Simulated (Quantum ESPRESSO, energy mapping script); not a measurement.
# Fe: exchange couplings from total energies

Wanted: the magnetic order of Fe, its couplings and an estimate of its ordering temperature, by PBE, QE, GBRV.

Program: Quantum ESPRESSO 7.5. Level of theory: PBE, k-point spacing 0.5 1/Å; plane waves, collinear spin, no spin–orbit coupling. Results are calculated unless marked as measured.

The database entry behind the starting cell differs from later determinations by our own check (an axis about 0.7 % long against later determinations), so it need not match the best structure at ambient conditions.

## 1. The starting structure

It takes space group Im-3m (No. 229, cubic). The conventional cell has a = 2.886 Å, b = 2.886 Å, c = 2.886 Å, α = 90.00°, β = 90.00°, γ = 90.00°. Nearest to Fe lie 8 Fe at 2.50 Å.

A plain semilocal functional is the cheapest rung. It tends to spread open shells too far. These runs use Quantum ESPRESSO. Settings are also changed on purpose: k-point spacing 0.5 1/Å.

## 2. Parallel start in cell A (2 atoms)

The parallel order is the zero of energy for this cell and mesh.

The potential files are GBRV's for PBE; pw.x takes the functional from them.

pw.in reads:

```
&control
  calculation = 'scf'
  prefix = 'pw'
  outdir = './tmp/'
  pseudo_dir = './pseudo/'
  verbosity = 'low'
/
&system
  ibrav = 0
  nat = 2
  ntyp = 1
  ecutwfc = 45
  ecutrho = 360
  nbnd = 30
  occupations = 'smearing'
  smearing = 'fd'
  degauss = 0.00734986
  nspin = 2
  starting_magnetization(1) = 0.1750
/
&electrons
  conv_thr = 5.0e-09
  electron_maxstep = 120
  mixing_beta = 0.3
  mixing_mode = 'plain'
/
ATOMIC_SPECIES
  Fe 55.8450 Fe.upf
CELL_PARAMETERS angstrom
  -1.44300000 1.44300000 1.44300000
  1.44300000 -1.44300000 1.44300000
  2.88600000 2.88600000 0.00000000
ATOMIC_POSITIONS crystal
  Fe 0.00000000 0.00000000 0.00000000
  Fe 0.50000000 0.50000000 0.50000000
K_POINTS automatic
  6 6 4 0 0 0
```

The run is started by

```bash
OMP_NUM_THREADS=1 mpirun -n 4 pw.x -nk 4 -in pw.in > pw.out
```

The program printed:

```text
Program PWSCF v.7.5 starts
[...]
unit-cell volume          =     162.2130 (a.u.)^3
     number of atoms/cell      =            2
[...]
number of electrons       =        32.00
     number of Kohn-Sham states=           30
     kinetic-energy cutoff     =      45.0000  Ry
     charge density cutoff     =     360.0000  Ry
     scf convergence threshold =      5.0E-09
[...]
Exchange-correlation=  SLA  PW   PBX  PBC
[...]
atomic species   magnetization
[...]
8 Sym. Ops., with inversion, found
[...]
number of k points=    39  Fermi-Dirac smearing, width (Ry)=  0.0073
[...]
iteration #  1     ecut=    45.00 Ry     beta= 0.30
[...]
total energy              =    -499.70464443 Ry
     estimated scf accuracy    <       4.79591435 Ry
     total magnetization       =     4.07 Bohr mag/cell
     absolute magnetization    =     4.08 Bohr mag/cell
     iteration #  2     ecut=    45.00 Ry     beta= 0.30
[...]
total energy              =    -500.66812982 Ry
     estimated scf accuracy    <       0.10842778 Ry
     total magnetization       =     4.89 Bohr mag/cell
     absolute magnetization    =     4.98 Bohr mag/cell
     iteration #  3     ecut=    45.00 Ry     beta= 0.30
[...]
total energy              =    -500.69313495 Ry
     estimated scf accuracy    <       0.00704650 Ry
     total magnetization       =     4.68 Bohr mag/cell
     absolute magnetization    =     4.82 Bohr mag/cell
     iteration #  4     ecut=    45.00 Ry     beta= 0.30
[...]
total energy              =    -500.69508336 Ry
     estimated scf accuracy    <       0.00709783 Ry
     total magnetization       =     4.65 Bohr mag/cell
     absolute magnetization    =     4.90 Bohr mag/cell
     iteration #  5     ecut=    45.00 Ry     beta= 0.30
[...]
total energy              =    -500.69517956 Ry
     estimated scf accuracy    <       0.00338473 Ry
     total magnetization       =     4.63 Bohr mag/cell
     absolute magnetization    =     4.89 Bohr mag/cell
     iteration #  6     ecut=    45.00 Ry     beta= 0.30
[...]
total energy              =    -500.69563405 Ry
     estimated scf accuracy    <       0.00054326 Ry
     total magnetization       =     4.60 Bohr mag/cell
     absolute magnetization    =     4.87 Bohr mag/cell
     iteration #  7     ecut=    45.00 Ry     beta= 0.30
[...]
total energy              =    -500.69580916 Ry
     estimated scf accuracy    <       0.00007494 Ry
     total magnetization       =     4.61 Bohr mag/cell
     absolute magnetization    =     4.90 Bohr mag/cell
     iteration #  8     ecut=    45.00 Ry     beta= 0.30
[...]
total energy              =    -500.69582504 Ry
     estimated scf accuracy    <       0.00000177 Ry
     total magnetization       =     4.60 Bohr mag/cell
     absolute magnetization    =     4.90 Bohr mag/cell
     iteration #  9     ecut=    45.00 Ry     beta= 0.30
[...]
total energy              =    -500.69582618 Ry
     estimated scf accuracy    <       0.00000067 Ry
     total magnetization       =     4.61 Bohr mag/cell
     absolute magnetization    =     4.91 Bohr mag/cell
     iteration # 10     ecut=    45.00 Ry     beta= 0.30
[...]
total energy              =    -500.69582586 Ry
     estimated scf accuracy    <       0.00000136 Ry
     total magnetization       =     4.61 Bohr mag/cell
     absolute magnetization    =     4.91 Bohr mag/cell
     iteration # 11     ecut=    45.00 Ry     beta= 0.30
[...]
total energy              =    -500.69582619 Ry
     estimated scf accuracy    <       0.00000005 Ry
     total magnetization       =     4.61 Bohr mag/cell
     absolute magnetization    =     4.91 Bohr mag/cell
     iteration # 12     ecut=    45.00 Ry     beta= 0.30
[...]
Magnetic moment per site  (integrated on atomic sphere of radius R)
     atom   1 (R=0.413)  charge= 14.4364  magn=  2.3711
     atom   2 (R=0.413)  charge= 14.4364  magn=  2.3711
     End of self-consistent calculation
 ------ SPIN UP ------------
          k = 0.0000 0.0000 0.0000 (   801 PWs)   bands (ev):
   -71.1197 -71.0580 -37.2954 -37.0717 -36.9571 -36.9566 -36.9440 -36.9434
     8.7847  12.2959  13.7315  14.7097  14.7253  14.7267  15.9166  15.9171
    15.9511  16.0877  17.1924  17.4397  23.7805  34.5603  36.1007  39.4953
    40.8623  40.8629  40.8649  43.0168  46.0188  46.0190
          k = 0.1083 0.1083 0.0000 (   812 PWs)   bands (ev):
   -71.1107 -71.0671 -37.2466 -37.0549 -37.0074 -36.9736 -36.9439 -36.9434
     9.3945  12.1773  13.8688  14.5717  14.6995  15.0228  15.5785  15.7874
    15.9305  16.0086  16.0507  16.7657  26.7149  35.2959  37.1442  37.6468
    39.6088  39.8785  40.5107  42.9576  43.6921  44.5087
          k =-0.2165-0.2165 0.0000 (   812 PWs)   bands (ev):
   -71.0889 -71.0889 -37.1278 -37.1277 -37.0144 -37.0143 -36.9437 -36.9437
[...]
k =-0.2165 0.2165-0.4330 (   836 PWs)   bands (ev):
[...]
35.6956  35.6956  42.3217  42.3217  45.3568  45.3568
          k =-0.1083 0.3248-0.4330 (   824 PWs)   bands (ev):
[...]
k =-0.4330 0.0000-0.4330 (   840 PWs)   bands (ev):
[...]
k =-0.0000 0.0000 0.2887 (   822 PWs)   bands (ev):
[...]
k = 0.1083 0.1083 0.2887 (   821 PWs)   bands (ev):
[...]
k =-0.2165-0.2165 0.2887 (   820 PWs)   bands (ev):
[...]
k = 0.0722-0.0722 0.4330 (   831 PWs)   bands (ev):
[...]
k = 0.1804 0.0361 0.4330 (   831 PWs)   bands (ev):
[...]
k =-0.1443-0.2887 0.4330 (   824 PWs)   bands (ev):
[...]
k =-0.2887 0.2887-0.2887 (   828 PWs)   bands (ev):
[...]
k =-0.1804 0.3969-0.2887 (   840 PWs)   bands (ev):
[...]
k =-0.5052 0.0722-0.2887 (   830 PWs)   bands (ev):
[...]
k =-0.2165 0.2165-0.1443 (   829 PWs)   bands (ev):
[...]
k =-0.1083 0.3248-0.1443 (   827 PWs)   bands (ev):
[...]
k =-0.4330 0.0000-0.1443 (   826 PWs)   bands (ev):
[...]
k =-0.1443 0.1443 0.0000 (   834 PWs)   bands (ev):
[...]
k =-0.0361 0.2526 0.0000 (   822 PWs)   bands (ev):
[...]
k =-0.3608-0.0722 0.0000 (   824 PWs)   bands (ev):
[...]
k =-0.0000 0.0000 0.5774 (   834 PWs)   bands (ev):
[...]
k = 0.1083 0.1083 0.5774 (   836 PWs)   bands (ev):
[...]
k =-0.2165-0.2165 0.5774 (   840 PWs)   bands (ev):
[...]
k =-0.3608 0.3608-0.1443 (   830 PWs)   bands (ev):
[...]
k = 0.0000 0.0000-0.8660 (   838 PWs)   bands (ev):
[...]
k = 0.1083 0.1083-0.8660 (   838 PWs)   bands (ev):
[...]
k =-0.2165-0.2165-0.8660 (   832 PWs)   bands (ev):
[...]
------ SPIN DOWN ----------
          k = 0.0000 0.0000 0.0000 (   801 PWs)   bands (ev):
[...]
k = 0.1083 0.1083 0.0000 (   812 PWs)   bands (ev):
[...]
k =-0.2165-0.2165 0.0000 (   812 PWs)   bands (ev):
[...]
k = 0.0722-0.0722 0.1443 (   820 PWs)   bands (ev):
[...]
k = 0.1804 0.0361 0.1443 (   817 PWs)   bands (ev):
[...]
k =-0.1443-0.2887 0.1443 (   822 PWs)   bands (ev):
[...]
k = 0.1443-0.1443 0.2887 (   817 PWs)   bands (ev):
[...]
k = 0.2526-0.0361 0.2887 (   816 PWs)   bands (ev):
[...]
k =-0.0722-0.3608 0.2887 (   826 PWs)   bands (ev):
[...]
k =-0.0000 0.0000 0.2887 (   822 PWs)   bands (ev):
[...]
k = 0.1083 0.1083 0.2887 (   821 PWs)   bands (ev):
[...]
k =-0.2165-0.2165 0.2887 (   820 PWs)   bands (ev):
[...]
k = 0.0722-0.0722 0.4330 (   831 PWs)   bands (ev):
[...]
k = 0.1804 0.0361 0.4330 (   831 PWs)   bands (ev):
[...]
k =-0.1443-0.2887 0.4330 (   824 PWs)   bands (ev):
[...]
k =-0.1443 0.1443 0.0000 (   834 PWs)   bands (ev):
[...]
k =-0.0361 0.2526 0.0000 (   822 PWs)   bands (ev):
[...]
k =-0.3608-0.0722 0.0000 (   824 PWs)   bands (ev):
[...]
k =-0.0000 0.0000 0.5774 (   834 PWs)   bands (ev):
[...]
k = 0.1083 0.1083 0.5774 (   836 PWs)   bands (ev):
[...]
k =-0.2165-0.2165 0.5774 (   840 PWs)   bands (ev):
[...]
k =-0.2526 0.4691-0.1443 (   824 PWs)   bands (ev):
[...]
k =-0.5774 0.1443-0.1443 (   840 PWs)   bands (ev):
[...]
k =-0.2887 0.2887-0.0000 (   824 PWs)   bands (ev):
[...]
k =-0.1804 0.3969-0.0000 (   827 PWs)   bands (ev):
[...]
35.1550  35.3797  35.5201  42.0696  43.6272  43.8888
          k =-0.5052 0.0722-0.0000 (   840 PWs)   bands (ev):
[...]
34.4493  34.4493  36.7069  36.7069  48.5249  48.5249
          k = 0.0000 0.0000-0.8660 (   838 PWs)   bands (ev):
[...]
33.0919  34.5475  36.7127  37.5280  40.1023  43.7188
          k = 0.1083 0.1083-0.8660 (   838 PWs)   bands (ev):
[...]
14.0763  14.5421  14.5469  16.0613  16.4109  18.2181  18.6294  18.7952
    19.4964  19.6992  20.5310  25.3050  25.3312  26.0698  27.9151  33.6007
    34.0549  34.3778  35.0401  39.4254  43.2254  44.7567
          k =-0.2165-0.2165-0.8660 (   832 PWs)   bands (ev):
   -68.0764 -68.0764 -34.3852 -34.3852 -34.2736 -34.2736 -34.2060 -34.2060
    14.7543  14.7543  15.2484  15.2484  17.1701  17.1701  17.8659  17.8659
    19.5973  19.5973  22.8855  22.8855  25.5019  25.5019  30.6831  30.6831
    34.0617  34.0617  39.2553  39.2553  44.0460  44.0460
     the Fermi energy is    16.9759 ev
!    total energy              =    -500.69582623 Ry
     estimated scf accuracy    <          9.5E-10 Ry
     smearing contrib. (-TS)   =      -0.00398631 Ry
     internal energy E=F+TS    =    -500.69183992 Ry
     The total energy is F=E-TS. E is the sum of the following terms:
     one-electron contribution =    -237.11683781 Ry
     hartree contribution      =     136.47771574 Ry
     xc contribution           =     -58.40015506 Ry
     ewald contribution        =    -341.65256279 Ry
     total magnetization       =     4.61 Bohr mag/cell
     absolute magnetization    =     4.91 Bohr mag/cell
     convergence has been achieved in  12 iterations
=------------------------------------------------------------------------------=
   JOB DONE.
=------------------------------------------------------------------------------=
```

Run time: 11 s. Hardware: 4 MPI ranks of Arm Neoverse V1, shared host; peak memory 0.29 GiB; 45 s of CPU time.

The run ends ferromagnetic.

## 3. Order 2: compensated +−, cell A of 2 atoms

This order reverses 4 of the 8 neighbours at 2.50 Å, 4 of the 6 neighbours at 2.89 Å and 8 of the 12 neighbours at 4.08 Å, counted for an average magnetic atom.

Edit pw.in of step 2 so:

```diff
@@ -10,6 +10,6 @@
   nat = 2
-  ntyp = 1
+  ntyp = 2
   ecutwfc = 45
   ecutrho = 360
-  nbnd = 30
+  nbnd = 27
   occupations = 'smearing'
@@ -19,2 +19,3 @@
   starting_magnetization(1) = 0.1750
+  starting_magnetization(2) = -0.1750
 /
@@ -27,3 +28,4 @@
 ATOMIC_SPECIES
-  Fe 55.8450 Fe.upf
+  Fe1 55.8450 Fe.upf
+  Fe2 55.8450 Fe.upf
 CELL_PARAMETERS angstrom
@@ -33,4 +35,4 @@
 ATOMIC_POSITIONS crystal
-  Fe 0.00000000 0.00000000 0.00000000
-  Fe 0.50000000 0.50000000 0.50000000
+  Fe1 0.00000000 0.00000000 0.00000000
+  Fe2 0.50000000 0.50000000 0.50000000
 K_POINTS automatic
```

The program printed:

```text
[banner, memory and clock lines left out]
Program PWSCF v.7.5 starts
[...]
unit-cell volume          =     162.2130 (a.u.)^3
     number of atoms/cell      =            2
[...]
number of electrons       =        32.00
     number of Kohn-Sham states=           27
     kinetic-energy cutoff     =      45.0000  Ry
     charge density cutoff     =     360.0000  Ry
     scf convergence threshold =      5.0E-09
[...]
Exchange-correlation=  SLA  PW   PBX  PBC
[...]
atomic species   magnetization
[...]
8 Sym. Ops., with inversion, found
[...]
number of k points=    39  Fermi-Dirac smearing, width (Ry)=  0.0073
[...]
iteration #  1     ecut=    45.00 Ry     beta= 0.30
[...]
total energy              =    -499.66552678 Ry
     estimated scf accuracy    <       4.89894738 Ry
     total magnetization       =     0.00 Bohr mag/cell
     absolute magnetization    =     3.92 Bohr mag/cell
     iteration #  2     ecut=    45.00 Ry     beta= 0.30
[...]
total energy              =    -500.64165761 Ry
     estimated scf accuracy    <       0.09430653 Ry
     total magnetization       =    -0.00 Bohr mag/cell
     absolute magnetization    =     4.75 Bohr mag/cell
     iteration #  3     ecut=    45.00 Ry     beta= 0.30
[...]
total energy              =    -500.65965253 Ry
     estimated scf accuracy    <       0.00715024 Ry
     total magnetization       =     0.00 Bohr mag/cell
     absolute magnetization    =     4.69 Bohr mag/cell
[...]
total energy              =    -500.66121037 Ry
[...]
iteration # 13     ecut=    45.00 Ry     beta= 0.30
[...]
total energy              =    -500.66121041 Ry
     estimated scf accuracy    <       0.00000001 Ry
     total magnetization       =     0.00 Bohr mag/cell
     absolute magnetization    =     4.56 Bohr mag/cell
     iteration # 14     ecut=    45.00 Ry     beta= 0.30
[...]
Magnetic moment per site  (integrated on atomic sphere of radius R)
     atom   1 (R=0.413)  charge= 14.4308  magn=  2.2097
     atom   2 (R=0.413)  charge= 14.4308  magn= -2.2097
     End of self-consistent calculation
 ------ SPIN UP ------------
          k = 0.0000 0.0000 0.0000 (   801 PWs)   bands (ev):
   -71.0752 -68.4161 -37.2601 -36.9287 -36.8665 -34.6248 -34.3261 -34.2880
     8.8458  12.7265  14.2036  15.2680  15.4681  15.9223  16.2628  16.4031
    17.4318  18.4783  18.6600  18.7308  24.5061  34.5662  36.3624  39.7645
    40.7078  40.7085  40.7519
[...]
k =-0.1443-0.2887 0.1443 (   822 PWs)   bands (ev):
[...]
k = 0.1443-0.1443 0.2887 (   817 PWs)   bands (ev):
[...]
k = 0.2526-0.0361 0.2887 (   816 PWs)   bands (ev):
[...]
k =-0.0722-0.3608 0.2887 (   826 PWs)   bands (ev):
[...]
k =-0.2165 0.2165-0.4330 (   836 PWs)   bands (ev):
[...]
k =-0.1083 0.3248-0.4330 (   824 PWs)   bands (ev):
[...]
k =-0.4330 0.0000-0.4330 (   840 PWs)   bands (ev):
[...]
k =-0.0000 0.0000 0.2887 (   822 PWs)   bands (ev):
[...]
k =-0.1443 0.1443 0.0000 (   834 PWs)   bands (ev):
[...]
k =-0.0361 0.2526 0.0000 (   822 PWs)   bands (ev):
[...]
k = 0.0000 0.0000-0.8660 (   838 PWs)   bands (ev):
[...]
k = 0.1083 0.1083-0.8660 (   838 PWs)   bands (ev):
[...]
k =-0.2165-0.2165-0.8660 (   832 PWs)   bands (ev):
[...]
------ SPIN DOWN ----------
[...]
k = 0.2526-0.0361 0.2887 (   816 PWs)   bands (ev):
[...]
k = 0.0722-0.0722 0.4330 (   831 PWs)   bands (ev):
[...]
k = 0.1804 0.0361 0.4330 (   831 PWs)   bands (ev):
[...]
k =-0.0361 0.2526 0.0000 (   822 PWs)   bands (ev):
[...]
k =-0.3608-0.0722 0.0000 (   824 PWs)   bands (ev):
[...]
k =-0.0000 0.0000 0.5774 (   834 PWs)   bands (ev):
[...]
k = 0.1083 0.1083 0.5774 (   836 PWs)   bands (ev):
[...]
k =-0.2165-0.2165 0.5774 (   840 PWs)   bands (ev):
[...]
k =-0.1804 0.3969-0.0000 (   827 PWs)   bands (ev):
[...]
k =-0.5052 0.0722-0.0000 (   840 PWs)   bands (ev):
[...]
k = 0.0000 0.0000-0.8660 (   838 PWs)   bands (ev):
[...]
k = 0.1083 0.1083-0.8660 (   838 PWs)   bands (ev):
[...]
33.7343  34.3047  34.6276
          k =-0.2165-0.2165-0.8660 (   832 PWs)   bands (ev):
[...]
13.0257  13.4200  14.7243  14.9932  15.1403  15.5835  17.0104  17.2468
    17.6238  19.3597  22.0705  22.5627  24.3585  25.3456  30.2600  30.4706
    33.2800  34.0971  38.8487
     the Fermi energy is    17.3911 ev
!    total energy              =    -500.66121043 Ry
     estimated scf accuracy    <          3.0E-10 Ry
     smearing contrib. (-TS)   =      -0.00756992 Ry
     internal energy E=F+TS    =    -500.65364052 Ry
     The total energy is F=E-TS. E is the sum of the following terms:
     one-electron contribution =    -236.92599845 Ry
     hartree contribution      =     136.25403705 Ry
     xc contribution           =     -58.32911633 Ry
     ewald contribution        =    -341.65256279 Ry
     total magnetization       =     0.00 Bohr mag/cell
     absolute magnetization    =     4.56 Bohr mag/cell
     convergence has been achieved in  14 iterations
```

Run time: 12 s. Hardware: 4 MPI ranks; peak memory 0.3 GiB; 49 s of CPU time.

The run ends antiferromagnetic, 247.68 meV a magnetic atom above the parallel order of its cell (energies taken at zero occupation width, not the printed F).

## 4. Order 3: parallel, cell B of 2 atoms

A new cell needs its own zero of energy.

This run holds the same structure in another cell (a 2.499 → 2.886 Å, b 2.499 → 2.886 Å, c 4.081 → 2.886 Å, γ 109.5 → 90.0°).

pw.in reads:

```
&control
  calculation = 'scf'
  prefix = 'pw'
  outdir = './tmp/'
  pseudo_dir = './pseudo/'
  verbosity = 'low'
/
&system
  ibrav = 0
  nat = 2
  ntyp = 1
  ecutwfc = 45
  ecutrho = 360
  nbnd = 30
  occupations = 'smearing'
  smearing = 'fd'
  degauss = 0.00734986
  nspin = 2
  starting_magnetization(1) = 0.1750
/
&electrons
  conv_thr = 5.0e-09
  electron_maxstep = 120
  mixing_beta = 0.3
  mixing_mode = 'plain'
/
ATOMIC_SPECIES
  Fe 55.8450 Fe.upf
CELL_PARAMETERS angstrom
  0.00000000 -2.88600000 0.00000000
  -2.88600000 0.00000000 0.00000000
  0.00000000 0.00000000 -2.88600000
ATOMIC_POSITIONS crystal
  Fe 0.50000000 0.50000000 0.50000000
  Fe 0.00000000 0.00000000 0.00000000
K_POINTS automatic
  5 5 5 0 0 0
```

The program printed:

```text
[banner, memory and clock lines left out]
Program PWSCF v.7.5 starts
[...]
unit-cell volume          =     162.2130 (a.u.)^3
     number of atoms/cell      =            2
[...]
number of electrons       =        32.00
     number of Kohn-Sham states=           30
     kinetic-energy cutoff     =      45.0000  Ry
     charge density cutoff     =     360.0000  Ry
[...]
internal energy E=F+TS    =    -500.68959686 Ry
     The total energy is F=E-TS. E is the sum of the following terms:
     one-electron contribution =    -237.02285188 Ry
     hartree contribution      =     136.37786374 Ry
     xc contribution           =     -58.39204593 Ry
     ewald contribution        =    -341.65256279 Ry
     total magnetization       =     4.66 Bohr mag/cell
     absolute magnetization    =     4.94 Bohr mag/cell
     convergence has been achieved in  12 iterations
[key lines of the parts left out:]
!    total energy              =    -500.69481281 Ry
the Fermi energy is    16.9294 ev
```

The job ended after 3.7 s (4 MPI ranks; peak memory 0.27 GiB).

The run ends ferromagnetic. For each magnetic atom its energy differs from the parallel run of the first cell by 11.08 meV, an error that one common reference would have brought in.

## 5. Run 4 (compensated +−; cell B, 2 atoms)

This order reverses 8 of the 8 neighbours at 2.50 Å, 0 of the 6 neighbours at 2.89 Å and 0 of the 12 neighbours at 4.08 Å, counted for an average magnetic atom.

Edit pw.in of step 4 so:

```diff
@@ -10,6 +10,6 @@
   nat = 2
-  ntyp = 1
+  ntyp = 2
   ecutwfc = 45
   ecutrho = 360
-  nbnd = 30
+  nbnd = 27
   occupations = 'smearing'
@@ -19,2 +19,3 @@
   starting_magnetization(1) = 0.1750
+  starting_magnetization(2) = -0.1750
 /
@@ -27,3 +28,4 @@
 ATOMIC_SPECIES
-  Fe 55.8450 Fe.upf
+  Fe1 55.8450 Fe.upf
+  Fe2 55.8450 Fe.upf
 CELL_PARAMETERS angstrom
@@ -33,4 +35,4 @@
 ATOMIC_POSITIONS crystal
-  Fe 0.50000000 0.50000000 0.50000000
-  Fe 0.00000000 0.00000000 0.00000000
+  Fe1 0.50000000 0.50000000 0.50000000
+  Fe2 0.00000000 0.00000000 0.00000000
 K_POINTS automatic
```

The program printed:

```text
[banner, memory and clock lines left out]
Program PWSCF v.7.5 starts
[...]
unit-cell volume          =     162.2130 (a.u.)^3
     number of atoms/cell      =            2
[...]
number of electrons       =        32.00
     number of Kohn-Sham states=           27
     kinetic-energy cutoff     =      45.0000  Ry
     charge density cutoff     =     360.0000  Ry
[...]
internal energy E=F+TS    =    -500.61377107 Ry
     The total energy is F=E-TS. E is the sum of the following terms:
     one-electron contribution =    -236.93059033 Ry
     hartree contribution      =     136.24734979 Ry
     xc contribution           =     -58.27796775 Ry
     ewald contribution        =    -341.65256279 Ry
     total magnetization       =     0.00 Bohr mag/cell
     absolute magnetization    =     4.11 Bohr mag/cell
     convergence has been achieved in  15 iterations
[key lines of the parts left out:]
!    total energy              =    -500.62674820 Ry
the Fermi energy is    17.3753 ev
```

Wall time 4.9 s (4 MPI ranks); peak memory 0.28 GiB; 19 s of CPU time.

The run ends antiferromagnetic, 489.43 meV a magnetic atom above the parallel order of its cell (energies taken at zero occupation width, not the printed F).

(Part 1 of 2 ends here.)

[Logs and program files are shortened in this print: banners, set-up blocks, solver, clock and traceback lines can be left out without a mark of their own.]

[Logs are printed without paths, hosts, clocks, repeated set-up lines and the standing remarks that a program may print on its own settings, such as how far it seeks lower states.]

[Hosts, paths, dates, database ids (printed as entryN), source tags and the programs' standing remarks are cut or masked in the printed files.]

[Where a cell is said to come from a database of computed structures, the database is the Materials Project.]
